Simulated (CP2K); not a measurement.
**NEXAFS of benzonitrile from linear-response TDDFT**

Aim: the absorption lines of gas-phase benzonitrile (C K edge), atom by atom, and how they depend on functional, basis and the core-level correction.

Method: linear-response TDDFT with core-valence separation, all-electron GAPW, in CP2K 2026.2.

### 1. The starting structure

Bond lengths: N1–C2 1.161 Å, C2–C3 1.434 Å, C3–C4 1.399 Å, C4–C5 1.396 Å, C5–C6 1.395 Å, C6–C7 1.395 Å, C3–C8 1.399 Å, C7–C8 1.396 Å, C4–H9 1.088 Å, C5–H10 1.088 Å, C6–H11 1.088 Å, C7–H12 1.087 Å, C8–H13 1.088 Å. Angles: N1–C2–C3 180.0°, C2–C3–C4 120.1°, C2–C3–C8 120.1°, C4–C3–C8 119.8°, C3–C4–C5 120.1°, C3–C4–H9 120.5°, C5–C4–H9 119.4°, C4–C5–C6 120.0°, C4–C5–H10 120.0°, C6–C5–H10 120.0°, C5–C6–C7 120.1°, C5–C6–H11 119.9°, C7–C6–H11 119.9°, C6–C7–C8 120.0°.

### 2. Relaxing the start structure

The start structure is a rough guess, built from the bonding pattern.

Contents of run.inp:

```
&GLOBAL
  PROJECT mol
  RUN_TYPE GEO_OPT
  PRINT_LEVEL LOW
  PREFERRED_DIAG_LIBRARY SCALAPACK
&END GLOBAL
&MOTION
  &GEO_OPT
    OPTIMIZER BFGS
    MAX_ITER 60
    MAX_FORCE 6.0E-4
    MAX_DR 6.0E-3
    RMS_DR 3.0E-3
  &END GEO_OPT
&END MOTION
&FORCE_EVAL
  &DFT
    BASIS_SET_FILE_NAME BASIS_MOLOPT_UZH
    POTENTIAL_FILE_NAME POTENTIAL_UZH
    CHARGE 0
    &MGRID
      CUTOFF 320
      REL_CUTOFF 40
    &END MGRID
    &SCF
      EPS_SCF 1.0E-6
      MAX_SCF 60
    &END SCF
    &XC
      &XC_FUNCTIONAL PBE
      &END XC_FUNCTIONAL
    &END XC
  &END DFT
  &SUBSYS
    &CELL
      ABC 14 14 14
      PERIODIC XYZ
    &END CELL
    &TOPOLOGY
      &CENTER_COORDINATES
      &END CENTER_COORDINATES
    &END TOPOLOGY
    &COORD
      N     3.605600    0.636500    0.041100
      C     2.462600    0.434800    0.028100
      C     1.051000    0.185500    0.012000
      C     0.148700    1.251200    0.102900
      C    -1.225900    1.006800    0.087100
      C    -1.700900   -0.300300   -0.019400
      C    -0.804900   -1.365400   -0.110300
      C     0.570300   -1.124200   -0.094700
      H     0.508900    2.274800    0.186400
      H    -1.926800    1.835400    0.157800
      H    -2.771900   -0.489400   -0.031600
      H    -1.177900   -2.383500   -0.193200
      H     1.261000   -1.962300   -0.166200
    &END COORD
    &KIND N
      BASIS_SET TZV2P-MOLOPT-PBE-GTH-q5
      POTENTIAL GTH-PBE-q5
    &END KIND
    &KIND C
      BASIS_SET TZV2P-MOLOPT-PBE-GTH-q4
      POTENTIAL GTH-PBE-q4
    &END KIND
    &KIND H
      BASIS_SET TZV2P-MOLOPT-PBE-GTH-q1
      POTENTIAL GTH-PBE-q1
    &END KIND
  &END SUBSYS
&END FORCE_EVAL
```

Run with:

```sh
OMP_NUM_THREADS=4 cp2k.psmp -i run.inp -o run.out
```

Numbers of over 12 decimals in the logs are rounded to 6 here.

The log of the run:

```text
 [... set-up and first SCF ...]
    16 DIIS/Diag.  0.17E-05    1.8     0.00000095       -52.7014120741 -4.11E-11
  *** SCF run converged in    16 steps ***
  Electronic density on regular grids:        -38.0000000000       -0.0000000000
  Core density on regular grids:               37.9999999972       -0.0000000028
  Total charge density on r-space grids:       -0.0000000028
  Total charge density g-space grids:          -0.0000000028
  Overlap energy of the core charge distribution:               9.3424e-06
[...]
Total charge density on r-space grids:       -0.0000000028
  Total charge density g-space grids:          -0.0000000028
  Overlap energy of the core charge distribution:               8.37203e-06
  Self energy of the core charge distribution:               -125.201044
  Core Hamiltonian energy:                                     38.677250
  Hartree energy:                                              50.185891
  Exchange-correlation energy:                                -16.363868
  Total energy:                                               -52.701763
 ENERGY| Total FORCE_EVAL ( QS ) energy [hartree]            -52.701763
```

The job ended after 2.5 min (4 threads of Intel Xeon 6975P-C (Granite Rapids), shared host; peak memory 1.6 GiB; 6.3 min of CPU time).

The optimisation converged. Bond lengths (Å): N1–C2 1.167, C2–C3 1.430, C3–C4 1.407, C3–C8 1.408, C4–C5 1.394, C5–C6 1.399, C6–C7 1.399, C7–C8 1.394, C–H 1.089.

### 3. C K edge, PBEh(45%), aug-cc-pVDZ

One atom of each bonding pattern is excited: C2 (bonded to C and N), C3 (bonded to 3 C), C4 (bonded to 2 C and H), counted 2 times, C5 (bonded to 2 C and H), counted 2 times and C6 (bonded to 2 C and H).

Contents of run.inp:

```
&GLOBAL
  PROJECT mol
  RUN_TYPE ENERGY
  PRINT_LEVEL LOW
  PREFERRED_DIAG_LIBRARY SCALAPACK
&END GLOBAL
&FORCE_EVAL
  &DFT
    BASIS_SET_FILE_NAME EMSL_BASIS_SETS
    POTENTIAL_FILE_NAME POTENTIAL
    AUTO_BASIS RI_XAS MEDIUM
    CHARGE 0
    &MGRID
      CUTOFF 300
      REL_CUTOFF 50
      NGRIDS 5
    &END MGRID
    &QS
      METHOD GAPW
    &END QS
    &POISSON
      PERIODIC NONE
      PSOLVER WAVELET
    &END POISSON
    &SCF
      SCF_GUESS ATOMIC
      EPS_SCF 1.0E-07
      MAX_SCF 60
    &END SCF
    &XC
      &XC_FUNCTIONAL
        &HYB_GGA_XC_PBEH
          _BETA 0.45
        &END HYB_GGA_XC_PBEH
      &END XC_FUNCTIONAL
      &HF
        FRACTION 0.45
        &MEMORY
          MAX_MEMORY 6000
        &END MEMORY
      &END HF
    &END XC
    &XAS_TDP
      &DONOR_STATES
        DEFINE_EXCITED BY_INDEX
        ATOM_LIST 2 3 4 5 6
        STATE_TYPES 1s 1s 1s 1s 1s
        N_SEARCH 8
        LOCALIZE
      &END DONOR_STATES
      TAMM_DANCOFF T
      N_EXCITED 30
      GRID C 150 200
      &KERNEL
        RI_REGION 3
        &XC_FUNCTIONAL
          &HYB_GGA_XC_PBEH
            _BETA 0.45
          &END HYB_GGA_XC_PBEH
        &END XC_FUNCTIONAL
        &EXACT_EXCHANGE
          FRACTION 0.45
        &END EXACT_EXCHANGE
      &END KERNEL
    &END XAS_TDP
    &LOCALIZE
    &END LOCALIZE
  &END DFT
  &SUBSYS
    &CELL
      ABC 15 15 15
      PERIODIC NONE
    &END CELL
    &TOPOLOGY
      &CENTER_COORDINATES
      &END CENTER_COORDINATES
    &END TOPOLOGY
    &COORD
      N     3.603092    0.644174    0.042659
      C     2.454902    0.436464    0.027369
      C     1.047274    0.185494    0.010665
      C     0.142412    1.259359    0.102663
      C    -1.228714    1.008386    0.087134
      C    -1.703936   -0.303076   -0.018788
      C    -0.804264   -1.370332   -0.109758
      C     0.569512   -1.134178   -0.095567
      H     0.523542    2.275864    0.185786
      H    -1.929054    1.839855    0.158213
      H    -2.777061   -0.492242   -0.031295
      H    -1.175160   -2.391344   -0.193135
      H     1.277454   -1.958424   -0.165947
    &END COORD
    &KIND N
      BASIS_SET aug-cc-pVDZ
      POTENTIAL ALL
    &END KIND
    &KIND C
      BASIS_SET aug-cc-pVDZ
      POTENTIAL ALL
    &END KIND
    &KIND H
      BASIS_SET aug-cc-pVDZ
      POTENTIAL ALL
    &END KIND
  &END SUBSYS
&END FORCE_EVAL
```

The log of the run:

```text
[banner, memory and clock lines left out]
 [... set-up lines ...]
 [... banner ...]
 TOTAL NUMBERS AND MAXIMUM NUMBERS
  Total number of            - Atomic kinds:                                   3
                             - Atoms:                                         13
                             - Shell sets:                                    89
                             - Shells:                                        97
                             - Primitive Cartesian functions:                171
                             - Cartesian basis functions:                    245
                             - Spherical basis functions:                    229
  Maximum angular momentum of the orbital basis functions:                     2
 SCF PARAMETERS         Density guess:                                    ATOMIC
                        max_scf:                                              60
                        max_scf_history:                                       0
                        max_diis:                                              4
                        eps_scf:                                        1.00E-07
                        eps_scf_history:                                0.00E+00
                        eps_diis:                                       1.00E-01
                        eps_eigval:                                     1.00E-05
                        level_shift [a.u.]:                             0.000000
                        Mixing method:                           DIRECT_P_MIXING
                        No outer SCF
 Extrapolation method: initial_guess
 Number of electrons:                                                         54
 Number of occupied orbitals:                                                 27
 Number of molecular orbitals:                                                27
 Number of orbital functions:                                                229
 Number of independent orbital functions:                                    229
 SCF WAVEFUNCTION OPTIMIZATION
  Step     Update method      Time    Convergence         Total energy    Change
     1 P_Mix/Diag. 0.40E+00   16.4     4.58510765      -326.5440803797 -3.27E+02
     2 P_Mix/Diag. 0.40E+00    4.4     2.48868940      -325.3050588366  1.24E+00
     3 P_Mix/Diag. 0.40E+00    4.5     1.40594085      -324.7411143242  5.64E-01
     4 P_Mix/Diag. 0.40E+00    4.5     0.81117257      -324.4704525170  2.71E-01
     5 P_Mix/Diag. 0.40E+00    4.3     0.47022598      -324.3331858863  1.37E-01
     6 P_Mix/Diag. 0.40E+00    4.5     0.27310765      -324.2601472850  7.30E-02
     7 P_Mix/Diag. 0.40E+00    4.4     0.15821594      -324.2197906614  4.04E-02
     8 P_Mix/Diag. 0.40E+00    4.5     0.09124764      -324.1968713952  2.29E-02
     9 DIIS/Diag.  0.20E-02    4.1     0.07692288      -324.1836060730  1.33E-02
    10 DIIS/Diag.  0.25E-03    4.3     0.00070179      -324.1644531400  1.92E-02
    11 DIIS/Diag.  0.16E-03    4.4     0.00140670      -324.1644531895 -4.96E-08
    12 DIIS/Diag.  0.31E-03    4.3     0.00026804      -324.1644531994 -9.86E-09
    13 DIIS/Diag.  0.66E-04    4.4     0.00003123      -324.1644532375 -3.81E-08
    14 DIIS/Diag.  0.83E-05    4.3     0.00001326      -324.1644532389 -1.44E-09
    15 DIIS/Diag.  0.16E-05    4.3     0.00000201      -324.1644532390 -3.48E-11
    16 DIIS/Diag.  0.93E-06    4.3     0.00000128      -324.1644532390 -2.16E-12
    17 DIIS/Diag.  0.71E-06    4.8     0.00000071      -324.1644532390 -1.19E-12
    18 DIIS/Diag.  0.19E-06    4.1     0.00000026      -324.1644532390 -2.27E-13
    19 DIIS/Diag.  0.43E-06    4.6     0.00000038      -324.1644532390  5.68E-14
    20 DIIS/Diag.  0.78E-07    4.7     0.00000003      -324.1644532390  2.84E-13
  *** SCF run converged in    20 steps ***
  Electronic density on regular grids:        -39.1047650274       14.8952349726
  Core density on regular grids:               54.0000000000       -0.0000000000
  Hard and soft densities (Lebedev):         -313.4808729779     -298.5856375187
  Total Rho_soft + Rho1_hard - Rho1_soft      -54.0000004866
  Total charge density (r-space):              -0.0000004866
  Total Rho_soft + Rho0_soft (g-space):        -0.0000005586
  Overlap energy of the core charge distribution:               3.33767e-05
  Self energy of the core charge distribution:               -258.641173
  Core Hamiltonian energy:                                    -56.714240
  Hartree energy:                                             102.925982
  Exchange-correlation energy:                                -10.083204
  Hartree-Fock Exchange energy:                               -20.058909
  GAPW| Exc from hard and soft atomic rho1:                   -16.144763
  GAPW| local Eh = 1 center integrals:                        -65.448179
  Total energy:                                              -324.164453
  !===========================================================================!
  !                              XAS TDP                                      !
  !    Starting TDDFPT driven X-rays absorption spectroscopy calculations     !
  !===========================================================================!
  # Create and initialize the XAS_TDP environment
 LOCALIZE| The spread relative to a set of orbitals is computed
[...]
[... set-up lines ...]
  XAS_TDP| Exact Exchange Kernel: Yes
  EXACT_EXCHANGE| Scale: 0.450
  EXACT_EXCHANGE| Potential : Coulomb
  EXACT_EXCHANGE| EPS_SCREENING: 1.0E-08
  XAS_TDP| Overlap matrix occupation:  1.00
  # Localizing core orbitals for better identification
    Spread Functional     sum_in -w_i ln(|z_in|^2)    sum_in w_i(1-|z_in|^2)
                          sum_in w_i(1-|z_in|^2)/n
    Initial Spread (Berry) :                12.8104348776       11.6519548648
                                             1.4564943581
    Localization by iterative Jacobi rotation
    Localization  for spin   1 converged in      4 iterations
    Spread Functional     sum_in -w_i ln(|z_in|^2)    sum_in w_i(1-|z_in|^2)
                          sum_in w_i(1-|z_in|^2)/n
    Total Spread (Berry) :                   0.7601047525        0.7595081969
                                             0.0949385246
  # Diagonalize localized MOs wrt the KS matrix in the subspace of each excited
    atom for better donor state identification.
  # Assign the relevant subset of the    8  lowest energy MOs to excited atoms
                    Associated    Associated        Distance to   MO spread (Ang^2)
  Spin  MO index    atom index     atom kind    MO center (Ang)   -w_i ln(|z_ij|^2)
     1         2             3             C          7.063E-05           2.757E-02
     1         3             2             C          2.181E-05           2.759E-02
     1         5             4             C          1.675E-05           2.757E-02
     1         6             6             C          2.672E-06           2.757E-02
     1         8             5             C          6.177E-06           2.757E-02
  # Integrating the xc kernel on the atomic grids ...
      Excited atom, natoms in RI_REGION:
                 2                    7
                 3                   10
                 4                    9
                 5                    9
                 6                    9
  # Computing the RI 3-center Coulomb integrals ...
  # Computing the RI 3-center Exchange integrals for batch    1(/   3) of 2 atoms of kind: C
  # Start of calculations for donor state of type 1s for atom   4 of kind C
    The following localized MO(s) have been associated with the donor state(s)
    based on the overlap with the components of a minimal STO basis:
                                             Spin   MO index     overlap(sum)
                                                1          5          0.97207
    The next best overlap for spin 1 is 0.00000 for MO with index    1
    Mulliken population analysis retricted to the associated MO(s) yields:
                                                  Spin  MO index     charge
                                                     1         5      0.970
    Calculations done:
    First singlet XAS excitation energy (eV):                281.202235
  # Start of calculations for donor state of type 1s for atom   5 of kind C
    The following localized MO(s) have been associated with the donor state(s)
    based on the overlap with the components of a minimal STO basis:
                                             Spin   MO index     overlap(sum)
                                                1          8          0.97685
    The next best overlap for spin 1 is 0.00000 for MO with index    1
    Mulliken population analysis retricted to the associated MO(s) yields:
                                                  Spin  MO index     charge
                                                     1         8      0.975
    Calculations done:
    First singlet XAS excitation energy (eV):                281.407409
  # Computing the RI 3-center Exchange integrals for batch    2(/   3) of 1 atoms of kind: C
  # Start of calculations for donor state of type 1s for atom   6 of kind C
    The following localized MO(s) have been associated with the donor state(s)
    based on the overlap with the components of a minimal STO basis:
                                             Spin   MO index     overlap(sum)
                                                1          6          0.97747
    The next best overlap for spin 1 is 0.00000 for MO with index    1
    Mulliken population analysis retricted to the associated MO(s) yields:
                                                  Spin  MO index     charge
                                                     1         6      0.976
    Calculations done:
    First singlet XAS excitation energy (eV):                281.104509
  # Computing the RI 3-center Exchange integrals for batch    3(/   3) of 2 atoms of kind: C
  # Start of calculations for donor state of type 1s for atom   2 of kind C
    The following localized MO(s) have been associated with the donor state(s)
    based on the overlap with the components of a minimal STO basis:
                                             Spin   MO index     overlap(sum)
                                                1          3          0.99415
    The next best overlap for spin 1 is 0.00000 for MO with index    1
    Mulliken population analysis retricted to the associated MO(s) yields:
                                                  Spin  MO index     charge
                                                     1         3      0.994
    Calculations done:
    First singlet XAS excitation energy (eV):                282.015085
  # Start of calculations for donor state of type 1s for atom   3 of kind C
    The following localized MO(s) have been associated with the donor state(s)
    based on the overlap with the components of a minimal STO basis:
                                             Spin   MO index     overlap(sum)
                                                1          2          0.97980
    The next best overlap for spin 1 is 0.00000 for MO with index    1
    Mulliken population analysis retricted to the associated MO(s) yields:
                                                  Spin  MO index     charge
                                                     1         2      0.978
    Calculations done:
    First singlet XAS excitation energy (eV):                281.931349
  !===========================================================================!
  !     End of TDDFPT driven X-rays absorption spectroscopy calculations      !
  !===========================================================================!
 ENERGY| Total FORCE_EVAL ( QS ) energy [hartree]           -324.164453
```

It took 2.1 min on 4 threads; peak memory 3.4 GiB; 5.9 min of CPU time.

229 basis functions. The leading line of an atom is its first one with 35 % of the strongest within 2.5 eV of its lowest line over the strength cut. The first lines with a strength over 0.0015, states within 0.01 eV together:

| atom | energy (eV) | states | strength, one atom |
| --- | --- | --- | --- |
| C2 (bonded to C and N) | 282.01 | 1 | 0.0349 |
|  | 282.48 | 1 | 0.0569 |
|  | 285.50 | 1 | 0.0275 |
|  | 286.98 | 1 | 0.0020 |
|  | 287.07 | 1 | 0.0018 |
|  | 287.90 | 1 | 0.0018 |
|  | 288.84 | 1 | 0.0017 |
| C3 (bonded to 3 C) | 281.93 | 1 | 0.0417 |
|  | 285.82 | 1 | 0.0058 |
|  | 286.63 | 1 | 0.0125 |
|  | 286.69 | 1 | 0.0049 |
|  | 287.02 | 1 | 0.0035 |
|  | 287.37 | 1 | 0.0016 |
|  | 288.28 | 1 | 0.0050 |
| C4 (bonded to 2 C and H), 2 alike | 281.20 | 1 | 0.0528 |
|  | 284.89 | 1 | 0.0119 |
|  | 285.89 | 1 | 0.0041 |
|  | 285.96 | 1 | 0.0027 |
|  | 286.44 | 1 | 0.0025 |
|  | 286.45 | 1 | 0.0032 |
|  | 286.72 | 1 | 0.0020 |
| C5 (bonded to 2 C and H), 2 alike | 281.41 | 1 | 0.0519 |
|  | 284.55 | 1 | 0.0116 |
|  | 285.69 | 1 | 0.0021 |
|  | 286.26 | 1 | 0.0045 |
|  | 286.28 | 1 | 0.0018 |
|  | 286.79 | 1 | 0.0055 |
|  | 286.88 | 1 | 0.0017 |
| C6 (bonded to 2 C and H) | 281.11 | 1 | 0.0515 |
|  | 284.60 | 1 | 0.0117 |
|  | 285.86 | 1 | 0.0036 |
|  | 286.30 | 1 | 0.0066 |
|  | 286.78 | 1 | 0.0049 |
|  | 287.46 | 1 | 0.0057 |
|  | 287.55 | 1 | 0.0015 |

On this uncorrected scale the thresholds (GW2X ionisation energy less its shift, from the run below) lie at C2 287.3, C3 287.6, C4 287.0, C5 286.8 and C6 286.9 eV; lines above them are discretised continuum.

Broadened with Gaussians of full width 0.5 eV, alike atoms added (oscillator strength per eV; rows of zeros left out):

| E (eV) | sum | C2 | C3 | C4 |
| --- | --- | --- | --- | --- |
| 280.50 | 0.003 | 0.000 | 0.000 | 0.001 |
| 280.75 | 0.047 | 0.000 | 0.000 | 0.021 |
| 281.00 | 0.243 | 0.000 | 0.000 | 0.126 |
| 281.25 | 0.418 | 0.000 | 0.000 | 0.192 |
| 281.50 | 0.282 | 0.004 | 0.010 | 0.074 |
| 281.75 | 0.146 | 0.030 | 0.054 | 0.007 |
| 282.00 | 0.152 | 0.074 | 0.074 | 0.000 |
| 282.25 | 0.120 | 0.095 | 0.025 | 0.000 |
| 282.50 | 0.114 | 0.111 | 0.002 | 0.000 |
| 282.75 | 0.050 | 0.048 | 0.000 | 0.000 |
| 283.00 | 0.009 | 0.006 | 0.000 | 0.003 |
| 283.25 | 0.005 | 0.000 | 0.000 | 0.004 |
| 283.50 | 0.002 | 0.000 | 0.000 | 0.002 |
| 284.00 | 0.002 | 0.000 | 0.000 | 0.000 |
| 284.25 | 0.022 | 0.000 | 0.000 | 0.000 |
| 284.50 | 0.070 | 0.000 | 0.000 | 0.008 |
| 284.75 | 0.081 | 0.000 | 0.000 | 0.036 |
| 285.00 | 0.052 | 0.004 | 0.000 | 0.039 |
| 285.25 | 0.041 | 0.028 | 0.000 | 0.011 |
| 285.50 | 0.070 | 0.053 | 0.004 | 0.005 |
| 285.75 | 0.075 | 0.026 | 0.012 | 0.019 |
| 286.00 | 0.067 | 0.003 | 0.008 | 0.028 |
| 286.25 | 0.076 | 0.001 | 0.007 | 0.026 |
| 286.50 | 0.094 | 0.001 | 0.026 | 0.028 |
| 286.75 | 0.097 | 0.004 | 0.032 | 0.017 |
| 287.00 | 0.065 | 0.009 | 0.016 | 0.008 |
| 287.25 | 0.055 | 0.006 | 0.007 | 0.008 |
| 287.50 | 0.065 | 0.002 | 0.004 | 0.019 |
| 287.75 | 0.052 | 0.003 | 0.002 | 0.026 |
| 288.00 | 0.042 | 0.004 | 0.008 | 0.017 |
| 288.25 | 0.068 | 0.003 | 0.023 | 0.023 |
| 288.50 | 0.098 | 0.002 | 0.022 | 0.044 |
| 288.75 | 0.111 | 0.004 | 0.024 | 0.044 |
| 289.00 | 0.101 | 0.006 | 0.031 | 0.025 |
| 289.25 | 0.068 | 0.010 | 0.023 | 0.013 |
| 289.50 | 0.057 | 0.014 | 0.012 | 0.015 |
| 289.75 | 0.084 | 0.011 | 0.015 | 0.024 |

(Part 1 of 2 ends here.)

[Banner, clock and machine lines of the logs are left out without a mark of their own.]

[Logs are printed without paths, hosts, clocks, repeated set-up lines and the standing remarks that a program may print on its own settings, such as how far it seeks lower states.]

[Hosts, paths, dates, database ids (printed as entryN), source tags and the programs' standing remarks are cut or masked in the printed files.]
